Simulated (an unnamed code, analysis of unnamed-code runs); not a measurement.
# Can an added electron hop between Cr atoms in Na3CrF6 (P2_1/c)?

Question: does an added electron stay on the Cr atom where it is started in Na3CrF6 (P2_1/c), and if so, how high is the barrier for a hop to another Cr site nearby? Model: a cell of 80 host atoms.

Calculated with the unnamed code; plane-wave PAW DFT, PBEsol+U; relaxation of all atoms of a supercell at fixed charge in a uniform background; PAW set soft_1.

### 1. Starting point

The cell holds 80 atoms: 24 Na, 8 Cr and 48 F. Cell: a = 14.626 Å, b = 9.765 Å, c = 14.626 Å, α = 131.5°, β = 133.9°, γ = 78.2°. It derives from Na3CrF6 (space group P2_1/c). Nearest the centre at fractional (0.500, 0.500, 0.500): F60 at 1.61 Å, F49 at 1.61 Å, Na9 at 1.96 Å, Na4 at 1.96 Å, F34 at 2.47 Å, F43 at 2.47 Å, Cr27 at 2.74 Å, Cr28 at 2.74 Å.

Hubbard terms: Cr d 4.0 eV. They were chosen, not fitted, to curb self-interaction in the shells named, the trial site's among them. The two sites are Cr28 and Cr27. The cell's shortest repeat is 9.8 Å. The host's moments were started antiferromagnetic in the unit cell, high spin; both sites carry the same spin direction.

### 2. The cell without the carrier

The neutral cell is relaxed first, from small random displacements, so that bond lengths and moments with the carrier can be set beside those of a relaxed cell without it.

The input, neutral.relax/input.yaml:

```yaml
crystal:
  lattice:
    - [-10.88061089, 5.72153369, 7.92366829]
    - [0.07475951, -5.72153368, 7.91327245]
    - [10.88061089, 5.72153368, -7.92366828]
  atoms:
    - { symbol: Na, position: [0.150905, 0.234627, 0.641883] }
    - { symbol: Na, position: [0.150905, 0.734627, 0.141883] }
    - { symbol: Na, position: [0.650905, 0.234627, 0.141883] }
    - { symbol: Na, position: [0.650905, 0.734627, 0.641883] }
    - { symbol: Na, position: [0.407256, 0.015373, 0.666278] }
    - { symbol: Na, position: [0.407256, 0.515373, 0.166278] }
    - { symbol: Na, position: [0.907256, 0.015373, 0.166278] }
    - { symbol: Na, position: [0.907256, 0.515373, 0.666278] }
    - { symbol: Na, position: [0.349095, 0.265373, 0.358117] }
    - { symbol: Na, position: [0.349095, 0.765373, 0.858117] }
    - { symbol: Na, position: [0.849095, 0.265373, 0.858117] }
    - { symbol: Na, position: [0.849095, 0.765373, 0.358117] }
    - { symbol: Na, position: [0.092744, 0.484627, 0.333722] }
    - { symbol: Na, position: [0.092744, 0.984627, 0.833722] }
    - { symbol: Na, position: [0.592744, 0.484627, 0.833722] }
    - { symbol: Na, position: [0.592744, 0.984627, 0.333722] }
    - { symbol: Na, position: [0.25, 0.25, 0.5] }
    - { symbol: Na, position: [0.25, 0.75, 0.0] }
    - { symbol: Na, position: [0.75, 0.25, 0.0] }
    - { symbol: Na, position: [0.75, 0.75, 0.5] }
    - { symbol: Na, position: [0.25, 0.0, 0.75] }
    - { symbol: Na, position: [0.25, 0.5, 0.25] }
    - { symbol: Na, position: [0.75, 0.0, 0.25] }
    - { symbol: Na, position: [0.75, 0.5, 0.75] }
    - { symbol: Cr, position: [0.0, 0.25, 0.75], spin: 3.0 }
    - { symbol: Cr, position: [0.0, 0.75, 0.25], spin: 3.0 }
    - { symbol: Cr, position: [0.5, 0.25, 0.25], spin: 3.0 }
    - { symbol: Cr, position: [0.5, 0.75, 0.75], spin: 3.0 }
    - { symbol: Cr, position: [0.0, 0.0, 0.0], spin: -3.0 }
    - { symbol: Cr, position: [0.0, 0.5, 0.5], spin: -3.0 }
    - { symbol: Cr, position: [0.5, 0.0, 0.5], spin: -3.0 }
    - { symbol: Cr, position: [0.5, 0.5, 0.0], spin: -3.0 }
    - { symbol: F, position: [0.324788, 0.092069, 0.990472] }
    - { symbol: F, position: [0.324788, 0.592069, 0.490472] }
    - { symbol: F, position: [0.824788, 0.092069, 0.490472] }
    - { symbol: F, position: [0.824788, 0.592069, 0.990472] }
    - { symbol: F, position: [0.398402, 0.157931, 0.482719] }
    - { symbol: F, position: [0.398402, 0.657931, 0.982719] }
    - { symbol: F, position: [0.898402, 0.157931, 0.982719] }
    - { symbol: F, position: [0.898402, 0.657931, 0.482719] }
    - { symbol: F, position: [0.175212, 0.407931, 0.009528] }
    - { symbol: F, position: [0.175212, 0.907931, 0.509528] }
    - { symbol: F, position: [0.675212, 0.407931, 0.509528] }
    - { symbol: F, position: [0.675212, 0.907931, 0.009528] }
    - { symbol: F, position: [0.101598, 0.342069, 0.517281] }
    - { symbol: F, position: [0.101598, 0.842069, 0.017281] }
    - { symbol: F, position: [0.601598, 0.342069, 0.017281] }
    - { symbol: F, position: [0.601598, 0.842069, 0.517281] }
    - { symbol: F, position: [0.436783, 0.44483, 0.329397] }
    - { symbol: F, position: [0.436783, 0.94483, 0.829397] }
    - { symbol: F, position: [0.936783, 0.44483, 0.829397] }
    - { symbol: F, position: [0.936783, 0.94483, 0.329397] }
    - { symbol: F, position: [0.384567, 0.30517, 0.741953] }
    - { symbol: F, position: [0.384567, 0.80517, 0.241953] }
    - { symbol: F, position: [0.884567, 0.30517, 0.241953] }
    - { symbol: F, position: [0.884567, 0.80517, 0.741953] }
    - { symbol: F, position: [0.063217, 0.05517, 0.670603] }
    - { symbol: F, position: [0.063217, 0.55517, 0.170603] }
    - { symbol: F, position: [0.563217, 0.05517, 0.170603] }
    - { symbol: F, position: [0.563217, 0.55517, 0.670603] }
    - { symbol: F, position: [0.115433, 0.19483, 0.258047] }
    - { symbol: F, position: [0.115433, 0.69483, 0.758047] }
    - { symbol: F, position: [0.615433, 0.19483, 0.758047] }
    - { symbol: F, position: [0.615433, 0.69483, 0.258047] }
    - { symbol: F, position: [0.141975, 0.166152, 0.082568] }
    - { symbol: F, position: [0.141975, 0.666152, 0.582568] }
    - { symbol: F, position: [0.641975, 0.166152, 0.582568] }
    - { symbol: F, position: [0.641975, 0.666152, 0.082568] }
    - { symbol: F, position: [0.416416, 0.083848, 0.225823] }
    - { symbol: F, position: [0.416416, 0.583848, 0.725823] }
    - { symbol: F, position: [0.916416, 0.083848, 0.725823] }
    - { symbol: F, position: [0.916416, 0.583848, 0.225823] }
    - { symbol: F, position: [0.358025, 0.333848, 0.917432] }
    - { symbol: F, position: [0.358025, 0.833848, 0.417432] }
    - { symbol: F, position: [0.858025, 0.333848, 0.417432] }
    - { symbol: F, position: [0.858025, 0.833848, 0.917432] }
    - { symbol: F, position: [0.083584, 0.416152, 0.774177] }
    - { symbol: F, position: [0.083584, 0.916152, 0.274177] }
    - { symbol: F, position: [0.583584, 0.416152, 0.274177] }
    - { symbol: F, position: [0.583584, 0.916152, 0.774177] }
basis:
  ecutwfc: 420
  xc_grid: 2
hamiltonian:
  xc: pbesol
  hubbard:
    sites: [{ species: Cr, l: d, u_eff: 4.0 }]
    projectors: ortho-atomic
  pseudopotentials: { kind: paw, paw: { folder: soft_1 }, xc_functional: pbe }
kpoints:
  mp_grid: { grid: [1, 1, 1] }
magnetization:
  spin_polarized: true
  initial_magnetization: 0
  spin_locking: { lock_magnetization: hard }
scf:
  occupations: { method: fermi_dirac, width: 0.01 }
  max_iter: 120
  lower_state_search: "off"
output:
  forces: true
relax:
  f_tol: 0.02
  max_steps: 70
  random_displacement: { amplitude: 0.04, seed: 6571 }
checkpoint:
  write: "../neutral.relax.run"
  compress: false
  write_wavefunctions: true
  write_every: 100000
```

Command:

```bash
dft run input.yaml --threads 4 --pin off --max-ram 17899MiB --backend cpu --events-out ev --progress --plain --runs-dir out
```

Numbers of over 12 decimals in the logs are rounded to 6 here.

Log:

```text
[... repeated set-up lines and file paths are left out, and long positions are rounded to six places ...]
Engine: dft, aarch64-unknown-linux-gnu
Pseudopotentials: kind: paw
Pseudopotential: Na, paw, valence charge 9, recommended cutoff 420 eV (normal), soft_1/Na.paw
Pseudopotential: Cr, paw, valence charge 14, recommended cutoff 420 eV (normal), soft_1/Cr.paw
Pseudopotential: F, paw, valence charge 7, recommended cutoff 420 eV (normal), soft_1/F.paw
Functional definition: PBEsol
  exchange = pbesol_x
  correlation = pbesol_c
Crystal: 80 atoms, lattice volume = 992.041 Å³
Basis set: ecut = 420 eV, 19413 PW (Γ), exchange–correlation on 200×144×200 points (8 copies of the dense FFT grid, shifted against one another)
Bands: 412, of which v1, the nominal top of the filled ones, is band 332 counted from 1 (331 counted from 0)
Symmetry: 1 space group operations
k-points: 1
Non-local potential: Na, projectors of the file, l = 0: 3, l = 1: 2, l = 2: 1
Non-local potential: Cr, projectors of the file, l = 0: 3, l = 1: 2, l = 2: 3, l = 3: 1
Non-local potential: F, projectors of the file, l = 0: 2, l = 1: 2, l = 2: 1
PAW form: soft (Blöchl's): semilocal exchange-correlation on the pseudo side does not see the compensation charge
PAW frozen core: Na, regenerated for the run's functional, and the local potential with it (the file was generated under x = pbe(κ = 0.804, μ = 0.219515), c = pbe(β = 0.066725))
PAW frozen core: Cr, regenerated for the run's functional, and the local potential with it (the file was generated under x = pbe(κ = 0.804, μ = 0.219515), c = pbe(β = 0.066725))
[...]
atom  43  F     -0.00096467     0.00154082     0.00016156
  [... 5 atoms left out ...]
  atom  49  F      0.00075350    -0.00478756     0.00034071
  [... 10 atoms left out ...]
  atom  60  F      0.00134429    -0.00395421     0.00044678
  [... 8 atoms left out ...]
  atom  69  F      0.00523199    -0.00170610     0.00045506
  [... 10 atoms left out ...]
  atom  80  F     -0.00315898    -0.00100384     0.00071182
  max |Σ_I F_I| component: 1.43e-4 eV/Å
--- Band table (eV) ---
  k-point 0 ↑: bands = ["-68.8233", "-68.8206", "-68.8203", "-68.8171", [... 404 left out ...] "15.0484", "15.2192", "15.2668", "15.2849"]
  k-point 0 ↓: bands = ["-68.8223", "-68.8217", "-68.8186", "-68.8169", [... 404 left out ...] "15.0481", "15.2213", "15.2648", "15.2858"]
Occupation matrices written to <dir>
--- Relaxed structure (4 steps of the walk, 4 accepted, 0 SCFs on fresh bases) ---
  F+E_penalty+E_count = -100705.54729369 eV   max|allowed force component| = 8.760e-3 eV/Å
  atoms:
    - { symbol: Na, position: [0.151548, 0.234650, 0.642138] }
    - { symbol: Na, position: [0.150416, 0.733378, 0.141319] }
    [... 1 atom left out ...]
    - { symbol: Na, position: [0.651134, 0.734534, 0.642057] }
[...]
- { symbol: Na, position: [0.350085, 0.266536, 0.358833] }
[...]
- { symbol: Cr, position: [0.500240, 0.250043, 0.250140] }
    - { symbol: Cr, position: [0.500308, 0.750180, 0.750241] }
[...]
- { symbol: F, position: [0.325150, 0.591982, 0.490577] }
[...]
- { symbol: F, position: [0.675567, 0.408083, 0.509687] }
    [... 5 atoms left out ...]
    - { symbol: F, position: [0.437073, 0.444604, 0.330067] }
    [... 10 atoms left out ...]
    - { symbol: F, position: [0.563798, 0.555532, 0.671231] }
    [... 8 atoms left out ...]
    - { symbol: F, position: [0.417040, 0.083439, 0.225958] }
    [... 10 atoms left out ...]
    - { symbol: F, position: [0.583891, 0.916222, 0.774373] }
[key lines of the parts left out:]
SCF converged after 4 iterations
Magnetization: 0.0000 μB (332.0000 up, 332.0000 down)
Free energy (F): -100705.547294 eV
Fermi energy:    4.855954 (↑ 4.855895, ↓ 4.856014) eV
```

Elapsed: 74 s, on 4 threads of Arm Neoverse V2, shared host; peak memory 2.7 GiB; 4.8 min of CPU time.

The largest displacement from an ideal site is 0.014 Å.

(Part 1 of 3 ends here.)

[Logs are printed without paths, hosts, clocks, repeated set-up lines and the standing remarks that a program may print on its own settings, such as how far it seeks lower states.]

[Hosts, paths, dates, database ids (printed as entryN), source tags and the programs' standing remarks are cut or masked in the printed files.]
